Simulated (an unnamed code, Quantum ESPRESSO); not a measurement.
# 1T-HfS2, 1 layer: the gap on the mesh at a withheld member of a series

How the rows were computed: Quantum ESPRESSO 7.5, PBE, SG15 norm-conserving. Cell and atoms are relaxed under PBE (GBRV files) and held. Screened hybrids with norm-conserving files, screening 0.106 per bohr, fixed occupations, a 9×9×1 mesh with exchange on 3×3×1 q points. Levels count from the potential in the middle of the vacuum. The series steps the share of short-range exact exchange (0.25 is HSE06, 0 is PBE).

```tsv
share of short-range exact exchange	gap on the mesh (eV)
0	1.319
0.1	1.577
0.15	1.708
0.2	1.840
0.25	1.973
0.3	2.108
```

**Question.** What is the gap on the mesh at 0.4?

By hand: The rows at 0.25 and 0.3 give a slope of (2.108 − (1.973))/(0.3 − (0.25)) = 2.7, so a straight line gives 2.378 eV. A parabola through these and the row at 0.2 gives 2.384 eV.

**Check.** 2.380 eV. The line misses by −0.002 and the parabola by +0.004 eV. Both misses are under 5 % of the step from the nearer row.

**Limits.** Gaps are those of the mesh; no spin-orbit coupling; the q mesh was not tested; the geometry stays that of PBE.

Wall times in the study that this comes from, which may hold more runs than are used here (HfS2, 3 atoms), all on 4 MPI ranks of Arm Neoverse V1, shared host:

| program | run | level | k-mesh | cutoff | runs | wall time |
| --- | --- | --- | --- | --- | --- | --- |
| Quantum ESPRESSO's pw.x | SCF | PBE | 9×9×1 | 60 Ry | 1 | 22 s |
| Quantum ESPRESSO's pp.x | post-processing | PBE | – | – | 1 | 0.79 s |
| Quantum ESPRESSO's pw.x | SCF | screened hybrid | 9×9×1 | 60 Ry | 5 | 1.9 to 3.2 min each |
| Quantum ESPRESSO's pp.x | post-processing | screened hybrid | – | – | 5 | 0.79 to 0.81 s each |
| Quantum ESPRESSO's pw.x | SCF | HSE06 | 9×9×1 | 60 Ry | 1 | 2.6 min |
| Quantum ESPRESSO's pp.x | post-processing | HSE06 | – | – | 1 | 0.8 s |

Each time is that of one step. Some steps read the files of earlier runs, which need not all be listed here.

[Logs are printed without paths, hosts, clocks, repeated set-up lines and the standing remarks that a program may print on its own settings, such as how far it seeks lower states.]
